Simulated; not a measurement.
# Lattice dynamics of HgSe (model cell, started as NiAs type), part 2 of 3

How does HgSe (model cell, started as NiAs type) vibrate, and is this structure a minimum?

DFT PBEsol, scalar-relativistic, plane waves, PAW; PAW set soft_1.

So far: The structure; Relaxation. The relaxed cell has a = 3.965, c = 6.841 Å (conventional setting).

The structure was built from a prototype and need not be the compound's stable phase.

## Step 3: Relaxing to small forces for the phonons

Phonons need a cell at rest on their own settings, so the relaxation is repeated with tight tolerances on forces and stress on the k mesh and occupations of the first response run.

Contents of input.yaml:

```yaml
crystal:
  lattice:
    - [3.9645394762, 0.0, 0.0]
    - [-1.9822697381, 3.4333919007, 0.0]
    - [0.0, 0.0, 6.8413965674]
  atoms:
    - { symbol: Hg, position: [0.0, 0.0, 0.0] }
    - { symbol: Hg, position: [0.0, 0.0, 0.5] }
    - { symbol: Se, position: [0.3333333333, 0.6666666667, 0.25] }
    - { symbol: Se, position: [0.6666666667, 0.3333333333, 0.75] }
kpoints:
  mp_grid: { grid: [12, 12, 6] }
hamiltonian:
  xc: pbesol
  pseudopotentials: { kind: paw, paw: { folder: soft_1 }, xc_functional: pbe }
scf:
  occupations: { method: methfessel_paxton, width: 0.2 }
output:
  forces: true
  stress: true
  eigenvalues: true
  write_density: true
  write_potential: true
  elf: true
  volumetric_format: npy
relax:
  adjacent_minimum: "off"
  f_tol: 0.001
  max_steps: 60
  cell: { stress_tol: 0.01 }
```

The run is started by

```
$ dft run input.yaml --threads 4 --pin off --max-ram 10240MiB --backend cpu --events-out ev --progress --plain --runs-dir out
```

Numbers of over 12 decimals in the logs are rounded to 6 here.

The program printed:

```text
[...]
Crystal: 4 atoms, lattice volume = 93.124 Å³
Basis set: ecut = 420 eV, 1823 PW (Γ), exchange–correlation on 54×54×96 points (8 copies of the dense FFT grid, shifted against one another)
Bands: 44, of which v1, the nominal top of the filled ones, is band 36 counted from 1 (35 counted from 0)
Symmetry: 24 space group operations
[...]
k-points: 76 of 864
[...]
--- Relaxed structure (3 steps of the walk, 3 accepted, 1 SCFs on fresh bases) ---
[...]
cell:  # Å, volume = 93.0900 Å³
    - [3.963717, 0.0, 0]
    - [-1.981858, 3.432679, 0]
    - [0, 0, 6.841752]
  atoms:
    - { symbol: Hg, position: [0, 0, 0] }
    - { symbol: Hg, position: [0, 0, 0.5] }
    - { symbol: Se, position: [0.333333, 0.666667, 0.25] }
    - { symbol: Se, position: [0.666667, 0.333333, 0.750000] }
[key lines of the parts left out:]
SCF converged after 4 iterations
Free energy (F): -38188.517937 eV
Fermi energy:    11.343056 eV
P = ⅓ Tr σ = -0.0000 GPa (-0.000 kbar)
```

The job ended after 14 s (4 threads of Arm Neoverse V2, shared host; peak memory 0.57 GiB; 53 s of CPU time).

Little changed from the start: no atom moved by 0.005 Å and no cell edge by 0.1 %.

Numbers from this step:

* pressure: -1.86e-5 GPa
* volume per atom: 23.27 Å³

Valence density in the ac plane at fractional y = 1.000, with atoms of Hg within 0.2 Å of it. It is the smooth field of the valence electrons, not physical close to the nuclei.

Ten even steps from '_' (0 e/Å³) to '@' (16 e/Å³), each cell a mean:
```
%%**::________________..--**
==--..__________________::--
..________________________..
____________________________
____________________________
____________________________
____________________________
____________________________
____________________________
--::..__________________..::
##++::__________________--++
@@##--________________..==%%
%%**::________________..==##
==--..__________________..--
....______________________..
____________________________
____________________________
____________________________
____________________________
____________________________
____________________________
--::..__________________..::
##++::________________..--**
@@##--________________..==%%
```
Columns run along a (4.0 Å), rows up along c (6.8 Å). Atoms in or near the plane, at fractional coordinates: Hg at (0.00, 0.00), Hg at (0.00, 0.50).

Electrostatic potential energy in the ac plane at fractional y = 1.000, with atoms of Hg within 0.2 Å of it. With pseudopotentials it is smooth inside the atoms' cores, unlike the true potential.

Ten even steps from '_' (-36 eV) to '@' (15 eV), each cell a mean:
```
____::++%%@@@@@@@@@@%%==..__
__..--##@@@@@@@@@@@@%%**::..
====##%%@@@@@@@@@@@@@@%%**==
##%%%%@@@@@@@@@@@@@@@@@@%%%%
@@@@@@@@@@@@@@@@@@@@@@@@@@@@
@@@@@@@@@@@@@@@@@@@@@@@@@@@@
@@@@@@@@@@@@@@@@@@@@@@@@@@@@
%%%%@@@@@@@@@@@@@@@@@@@@@@%%
++**##@@@@@@@@@@@@@@@@%%##++
..::==##@@@@@@@@@@@@%%**--::
____::**%%@@@@@@@@@@%%==..__
____..++%%@@@@@@@@@@##--____
____::++%%@@@@@@@@@@##==..__
....==##@@@@@@@@@@@@%%**--..
--==**%%@@@@@@@@@@@@@@%%**==
##%%@@@@@@@@@@@@@@@@@@@@%%%%
@@@@@@@@@@@@@@@@@@@@@@@@@@@@
@@@@@@@@@@@@@@@@@@@@@@@@@@@@
@@@@@@@@@@@@@@@@@@@@@@@@@@@@
%%%%@@@@@@@@@@@@@@@@@@@@@@%%
++++##@@@@@@@@@@@@@@@@%%##++
..::==##@@@@@@@@@@@@%%**--::
____::++%%@@@@@@@@@@%%==..__
____..++%%@@@@@@@@@@##==____
```
Columns run along a (4.0 Å; values clipped at the 3rd and 97th percentile), rows up along c (6.8 Å). Atoms in or near the plane, at fractional coordinates: Hg at (0.00, 0.00), Hg at (0.00, 0.50).

ELF in the ac plane at fractional y = 1.000, with atoms of Hg within 0.2 Å of it. It is the smooth field of the valence electrons, not physical close to the nuclei.

Values, 24 rows by 14 columns, each cell a mean:
```
0.66 0.56 0.47 0.38 0.26 0.17 0.11 0.10 0.12 0.19 0.29 0.41 0.49 0.59
0.51 0.48 0.43 0.32 0.22 0.18 0.17 0.18 0.17 0.19 0.25 0.35 0.45 0.49
0.42 0.40 0.32 0.24 0.21 0.26 0.35 0.39 0.33 0.24 0.21 0.26 0.35 0.40
0.29 0.27 0.22 0.20 0.25 0.41 0.54 0.57 0.51 0.35 0.23 0.20 0.24 0.28
0.16 0.16 0.15 0.20 0.35 0.55 0.65 0.68 0.64 0.49 0.30 0.18 0.15 0.16
0.09 0.10 0.13 0.22 0.41 0.61 0.68 0.70 0.67 0.55 0.35 0.18 0.11 0.10
0.13 0.13 0.14 0.21 0.38 0.58 0.67 0.69 0.65 0.52 0.32 0.18 0.13 0.13
0.25 0.23 0.20 0.19 0.28 0.46 0.58 0.62 0.56 0.40 0.25 0.19 0.21 0.24
0.38 0.36 0.29 0.22 0.22 0.31 0.41 0.46 0.39 0.27 0.21 0.23 0.31 0.37
0.48 0.46 0.40 0.30 0.21 0.19 0.22 0.23 0.21 0.19 0.23 0.33 0.43 0.47
0.60 0.53 0.46 0.36 0.25 0.17 0.13 0.12 0.13 0.19 0.27 0.39 0.48 0.55
0.77 0.61 0.48 0.39 0.27 0.17 0.10 0.08 0.11 0.20 0.30 0.42 0.51 0.66
0.68 0.57 0.47 0.38 0.26 0.17 0.11 0.09 0.12 0.19 0.29 0.41 0.49 0.60
0.50 0.48 0.42 0.31 0.22 0.18 0.18 0.19 0.18 0.19 0.24 0.35 0.45 0.48
0.43 0.40 0.33 0.24 0.21 0.25 0.34 0.37 0.32 0.23 0.21 0.26 0.36 0.41
0.29 0.26 0.22 0.20 0.26 0.42 0.54 0.58 0.52 0.36 0.23 0.20 0.23 0.27
0.17 0.16 0.16 0.20 0.35 0.55 0.65 0.67 0.64 0.49 0.30 0.18 0.15 0.16
0.10 0.10 0.13 0.22 0.41 0.61 0.68 0.70 0.67 0.55 0.35 0.18 0.11 0.10
0.13 0.13 0.14 0.21 0.38 0.58 0.67 0.69 0.65 0.52 0.32 0.18 0.13 0.13
0.25 0.23 0.19 0.19 0.28 0.47 0.59 0.62 0.57 0.41 0.25 0.19 0.20 0.23
0.39 0.36 0.29 0.22 0.22 0.30 0.41 0.45 0.38 0.26 0.21 0.24 0.32 0.37
0.48 0.46 0.39 0.29 0.21 0.20 0.23 0.25 0.22 0.20 0.23 0.32 0.42 0.46
0.61 0.53 0.46 0.37 0.25 0.17 0.12 0.11 0.13 0.19 0.28 0.40 0.48 0.56
0.77 0.61 0.48 0.39 0.27 0.17 0.10 0.08 0.11 0.20 0.30 0.42 0.51 0.66
```
Columns run along a (4.0 Å), rows up along c (6.8 Å). Atoms in or near the plane, at fractional coordinates: Hg at (0.00, 0.00), Hg at (0.00, 0.50).

The forces vanish by symmetry and the pressure is 0.000 GPa, within the tolerances set. The cell now holds 23.27 Å³/atom.

## Step 4: Modes at Γ

The zone centre comes first: it holds the modes that light can see, as far as symmetry allows. No field response is asked, since the mesh shows no gap.

input.yaml, the sections that differ from step 3:

```yaml
crystal:
  lattice:
    - [3.9637166723, 0.0, 0.0]
    - [-1.9818583362, 3.4326793316, 0.0]
    - [0.0, 0.0, 6.8417524942]
  atoms:
    - { symbol: Hg, position: [0.0, 0.0, 0.0] }
    - { symbol: Hg, position: [0.0, 0.0, 0.5] }
    - { symbol: Se, position: [0.3333333333, 0.6666666667, 0.25] }
    - { symbol: Se, position: [0.6666666667, 0.3333333333, 0.75] }
output:
  eigenvalues: true
phonons:
  method: dfpt
# kpoints, hamiltonian, scf: as in step 3
# relax: removed
```

The program printed:

```text
[...]
Crystal: 4 atoms, lattice volume = 93.090 Å³
Basis set: ecut = 420 eV, 1823 PW (Γ), exchange–correlation on 54×54×96 points (8 copies of the dense FFT grid, shifted against one another)
Bands: 44, of which v1, the nominal top of the filled ones, is band 36 counted from 1 (35 counted from 0)
Symmetry: 24 space group operations
k-points: 242 of 864 (irreducible under 2 space group operations, time reversal used)
[...]
SCF iter   1: F=—  HF=-38188.868901 eV  |F-HF|=—  |Δ(HF+E_count)|=         —  Δρ=3.25e-2  dr2=9.32e-1  ethr=3.10e-3  ⟨swp⟩=6.9  Hψ=38132  notcnv=0  defer=1
[...]
SCF iter   9: F=-38188.517937 eV  HF=-38188.517937 eV  |F-HF|=7.28e-12  |Δ(HF+E_count)|=  1.75e-10  S|Δr|=    0.00e0  Δρ=7.35e-8  dr2=2.84e-12  ethr=1.00e-12  ⟨swp⟩=11.3  Hψ=59836  notcnv=0
SCF 1 converged in 9 iterations: F = -38188.517937 eV  dr2 = 2.84e-12
[...]
DFPT response loops at Γ: preconditioner auto → Kerker (q_TF=auto, 2.614 Å⁻¹) (partly filled bands, converged f_vac=0.041); β = 1.00, the filter's whole step (`scf.mixing.beta` (0.50) is not read by the response loops under this deck's `scf.mixing.preconditioner`; to damp them name `kerker` or `kerker_dos`, under which they read `scf.mixing.beta`, and type it under 1.00, their step now; both keys bind the ground state too); Broyden in place of MSR1
SCF converged after 9 iterations
[...]
Free energy (F): -38188.517937 eV
[...]
Internal energy: -38188.518735 eV  (E = F + TS)
E sigma→0 (E₀):  -38188.518137 eV
Entropy (-TS):   0.000798 eV (0.199 meV/atom)
Fermi energy:    11.343055 eV
[...]
--- Band table (eV; the first three rows and the last of 242) ---
  k-point 0: bands = [... 32 lower, 9.9231, 10.3229, 10.3229, 11.5991, 11.5991, 14.0734, 16.5661, 17.3928, ... 4 higher]
  k-point 1: bands = [... 32 lower, 10.4163, 10.4163, 11.0239, 11.5204, 11.5204, 14.0489, 16.5028, 17.4520, ... 4 higher]
  k-point 2: bands = [... 32 lower, 10.6646, 10.6646, 11.3007, 11.3007, 12.1660, 13.8065, 16.5618, 17.6358, ... 4 higher]
  k-point 241: bands = [... 32 lower, 8.3720, 8.3720, 10.5650, 10.5650, 13.1249, 13.1249, 15.5620, 15.5620, ... 4 higher]
--- Phonons (Γ-DFPT): 4 representative perturbations + reference, on 242 of 864 k-points (Σ response iterations 14) ---
  k mesh reduced under 2 symmetry operations, with k and −k counted as one. Each operation leaves every solved perturbation unchanged. A smaller set is not used because it would not reduce the number of displacements times k-points to solve
  ASR residual: 7.245e-5 → 0.000e0 eV/Å²; symmetrization residual: 8.616e-6 eV/Å²
  ASR residual per site (eV/Å²): 2.89e-6 2.89e-6 7.24e-5 7.24e-5
  Γ frequencies (cm⁻¹): 0.00 0.00 0.00 45.72 45.72 50.06 50.06 85.02 97.71 97.71 105.00 128.91
  non-analytic LO–TO correction: not included (Born effective charges unavailable; polar crystals: no LO–TO splitting at Γ)
```

Wall time 2.1 min (4 threads); peak memory 2.6 GiB.

Numbers from this step:

```
sum-rule residual before enforcement                    : 7.24e-5 eV/Å²
point group                                             : 6/mmm
highest optical mode at the zone centre (no LO-TO term) : 128.9 cm⁻¹
lowest optical zone-centre mode                         : 45.72 cm⁻¹
```

Patterns of degenerate modes are one choice out of their space. Modes at Γ, with each element's share of the kinetic energy:

| mode | frequency (cm⁻¹) | symmetry | Hg % | Se % |
| --- | --- | --- | --- | --- |
| 1 | 0.0 | acoustic | 72 | 28 |
| 2 | 0.0 | acoustic | 72 | 28 |
| 3 | 0.0 | acoustic | 72 | 28 |
| 4 | 45.7 | E2g | 0 | 100 |
| 5 | 45.7 | E2g | 0 | 100 |
| 6 | 50.1 | E2u | 100 | 0 |
| 7 | 50.1 | E2u | 100 | 0 |
| 8 | 85.0 | A2u | 28 | 72 |
| 9 | 97.7 | E1u | 28 | 72 |
| 10 | 97.7 | E1u | 28 | 72 |
| 11 | 105.0 | B2u | 100 | 0 |
| 12 | 128.9 | B1g | 0 | 100 |

Displacements in mode 4 (45.7 cm⁻¹), the largest set to 1:
```
Hg1  0.00  0.00  0.00
Hg2  0.00  0.00  0.00
Se3 -0.01  1.00  0.00
Se4  0.01 -1.00  0.00
```

Displacements in mode 12 (128.9 cm⁻¹), the largest set to 1:
```
Hg1  0.00  0.00  0.00
Hg2  0.00  0.00  0.00
Se3  0.00  0.00  1.00
Se4  0.00  0.00 -1.00
```

Before it was imposed, the acoustic sum rule was missed by 7.2e-5 eV/Å². Small misses are needed for a sound result but don't prove that mesh and cutoff are converged. The lowest optical mode is real, 45.7 cm⁻¹.

[end of part 2 of 3]

[Logs are printed without paths, hosts, clocks, repeated set-up lines and the standing remarks that a program may print on its own settings, such as how far it seeks lower states.]

[Hosts, paths, dates, database ids (printed as entryN), source tags and the programs' standing remarks are cut or masked in the printed files.]
